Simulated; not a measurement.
# W(100) / 1 × (1 V(100), 1 W(100)) / W(100): do interface resistances add?, part 3 of 3

Do coherent reflections add up in W(100) / 1 × (1 V(100), 1 W(100)) / W(100)?

unnamed code; plane-wave DFT, PBE, PAW files; ballistic transport by layer matching (Landauer), zero bias; PAW set soft_1 (the session's first sound run).

So far. Step 6 (With 8 films, k-mesh 12×12×1, bilayers 8): The conductance of the junction is 4.7e14 S/m², 5.5 % under the 5.0e14 S/m² of the last finished run, within the error estimates, leads' steps apart, of 8.9 and 9.3 %.

## (8) With 2 films

The run is repeated with changed settings as a check of sensitivity.

This step: plane-wave DFT, PBE, PAW files; ballistic transport by layer matching (Landauer), zero bias; changed: basis.ecutwfc = "800 eV", kpoints.mp_grid.grid = [15, 15, 2], basis.xc_grid = 4; PAW set soft_1.

System of this step: W(100) / 2 × (1 V(100), 1 W(100)) / W(100). The cell holds 14 atoms: 12 W and 2 V. Cell: a = 3.165 Å, b = 3.165 Å, c = 21.755 Å, α = 90.0°, β = 90.0°, γ = 90.0°. It derives from W and V. Regions: lead, 11 atoms (11 W); films, 3 atoms (2 V and 1 W). The structure is stacked along c, and the current runs across the ab planes.

input.yaml reads:

```yaml
crystal:
  lattice:
    - [3.1648, 0.0, 0.0]
    - [0.0, 3.1648, 0.0]
    - [0.0, 0.0, 21.7551952563]
  atoms:
    - { symbol: W, position: [0.0, 0.0, 0.0363683245] }
    - { symbol: W, position: [0.5, 0.5, 0.1091049734] }
    - { symbol: W, position: [0.0, 0.0, 0.1818416224] }
    - { symbol: W, position: [0.5, 0.5, 0.2545782713] }
    - { symbol: W, position: [0.0, 0.0, 0.3273149202] }
    - { symbol: V, position: [0.5, 0.5, 0.3954732979] }
    - { symbol: W, position: [0.0, 0.0, 0.4636316755] }
    - { symbol: V, position: [0.5, 0.5, 0.5317900532] }
    - { symbol: W, position: [0.0, 0.0, 0.5999484308] }
    - { symbol: W, position: [0.5, 0.5, 0.6726850798] }
    - { symbol: W, position: [0.0, 0.0, 0.7454217287] }
    - { symbol: W, position: [0.5, 0.5, 0.8181583776] }
    - { symbol: W, position: [0.0, 0.0, 0.8908950266] }
    - { symbol: W, position: [0.5, 0.5, 0.9636316755] }
kpoints:
  mp_grid: { grid: [15, 15, 2] }
hamiltonian:
  xc: pbe
  pseudopotentials: { kind: paw, paw: { folder: soft_1 } }
scf:
  occupations: { method: fermi_dirac, width: 0.1 }
output:
  transmission:
    leads: [[0, 1]]
    kmesh: [24, 24]
    e_range: [-0.27, 0.27]
    de: 0.036
  write_potential: true
  write_density: true
  volumetric_format: npy
basis:
  ecutwfc: "800 eV"
  xc_grid: 4
```

Launch:

```console
dft run input.yaml --threads 4 --pin off --max-ram 8192MiB --backend cpu --events-out ev --progress --plain --runs-dir out
```

Numbers of over 12 decimals in the logs are rounded to 6 here.

What it wrote:

```text
[...]
Crystal: 14 atoms, lattice volume = 217.899 Å³
Basis set: ecut = 800 eV, 11245 PW (Γ), exchange–correlation on 120×120×864 points (64 copies of the dense FFT grid, shifted against one another)
Bands: 117, of which v1, the nominal top of the filled ones, is band 97 counted from 1 (96 counted from 0)
Symmetry: 16 space group operations
[...]
k-points: 72 of 450
[...]
SCF iter   1: F=—  HF=-130484.304640 eV  |F-HF|=—  |Δ(HF+E_count)|=         —  Δρ=3.01e-1  dr2=2.10e3  ethr=3.10e-3  ⟨swp⟩=4.9  Hψ=31328  notcnv=0  defer=26
[...]
SCF iter  11: F=-130456.403621 eV  HF=-130456.403621 eV  |F-HF|=3.02e-8  |Δ(HF+E_count)|=   1.83e-8  Δρ=1.08e-6  dr2=3.10e-8  ethr=5.15e-11  ⟨swp⟩=6.4  Hψ=22679  notcnv=0
SCF 1 converged in 11 iterations: F = -130456.403621 eV  dr2 = 3.10e-8
[...]
transmission: 353 of 3458 steps passed
transmission: 695 of 3458 steps passed
[...]
transmission: 3458 of 3458 steps passed
SCF converged after 11 iterations
Free energy (F): -130456.403621 eV
[...]
Internal energy: -130456.192241 eV  (E = F + TS)
E sigma→0 (E₀):  -130456.297931 eV
Entropy (-TS):   -0.211380 eV (-15.099 meV/atom)
Fermi energy:    21.486466 eV
[...]
--- Band table (eV; the first three rows and the last of 72) ---
  k-point 0: bands = [... 93 lower, 21.1181, 21.3942, 21.4022, 21.4759, 21.4759, 21.6505, 21.6505, 21.7477, ... 16 higher]
  k-point 1: bands = [... 93 lower, 21.0985, 21.1286, 21.1286, 21.4437, 21.4437, 21.4760, 21.4760, 21.8293, ... 16 higher]
  k-point 2: bands = [... 93 lower, 21.2148, 21.3161, 21.3792, 21.4256, 21.4803, 21.7253, 21.7547, 21.7998, ... 16 higher]
  k-point 71: bands = [... 93 lower, 20.9216, 21.8302, 21.8747, 21.9859, 22.0298, 23.3096, 23.5456, 23.5859, ... 16 higher]
--- Transmission ---
  basis      : 177 plane waves across, 38 finite elements along
  points     : 91, standing for a mesh of 24 x 24
[...]
filled         : 27.1 meV under the level at which it is neutral
    channels       : 1.246528e0 a spin
[...]
slowest decay  : 0.0174 /Å at (0.2917, 0.2500)
  junction   : crystal 0 to crystal 0, -0.70 to 19.47 Å
    transmission   : 6.972531e-1 a spin
[...]
resistance     : 7.9554e-4 Ω µm² beyond half of each lead's own
```

It took 4.9 min on 4 threads of Intel Xeon 6975P-C (Granite Rapids), shared host; peak memory 4 GiB; 17 min of CPU time.

This step gave:

```
free energy                                                                : -130456.4036 eV
energy at zero smearing                                                    : -130456.2979 eV
Fermi energy                                                               : 21.49 eV
step of the lead's potential                                               : 5.9 meV
ballistic conductance of the lead                                          : 9.47e14 S/m²
estimated errors of the lead's conductance                                 : 0, 6.7, 2.2 % (band edges, k-mesh, distance from neutral)
lead conductance per cell                                                  : 1.224 G₀
conductance of the junction                                                : 5.40e14 S/m²
junction conductance per cell                                              : 0.6984 G₀
estimated errors of the junction's conductance                             : 0, 0, 7.6, 1.9, 0.4 % (energy step, band edges, k-mesh, leads' steps, distance from neutral)
area resistance that the stack adds (contact term taken off, spin by spin) : 0.7955 fΩ m²
```

Per spin. The transmission, zone mean by energy, zero at the Fermi level:

```
energy (eV)  transmission, zone mean
     -0.270                    0.787
     -0.234                    0.777
     -0.198                    0.761
     -0.162                    0.763
     -0.126                    0.743
     -0.090                    0.726
     -0.054                    0.701
     -0.018                    0.704
      0.018                    0.697
      0.054                    0.689
      0.090                    0.690
      0.126                    0.709
      0.162                    0.725
      0.198                    0.737
      0.234                    0.755
      0.270                    0.772
```

With the changed settings the conductance of the junction moves by -0.52 % from the earlier run's 5.4e14 S/m².

## (9) Results

| Item | Value |
| --- | --- |
| area resistance, 1 film | 0.414 fΩ m² |
| area resistance, 2 films | 0.781 fΩ m² |
| area resistance, 4 films | 1.03 fΩ m² |
| area resistance, 6 films | 0.928 fΩ m² |
| area resistance, 8 films | 1.06 fΩ m² |

**Reading.** The stack adds 0.41 fΩ m² with 1 film and 1.1 fΩ m² with 8. From 2 to 8 films it grows by 36 %, though no single step exceeds the two runs' error estimates together. The last film adds 0.067 fΩ m², against 0.41 per film at the start: coherent reflections don't add like series resistors. Atoms sit on ideal sites and aren't relaxed. Spin-orbit coupling is left out, which matters for W. The program's error estimates for the conductances, leads' steps apart, run from 6.7 to 9.3 %. V(100) is stretched by 4.6 % in plane to fit W(100), at its own atomic volume.

[Logs are printed without paths, hosts, clocks, repeated set-up lines and the standing remarks that a program may print on its own settings, such as how far it seeks lower states.]

[Hosts, paths, dates, database ids (printed as entryN), source tags and the programs' standing remarks are cut or masked in the printed files.]
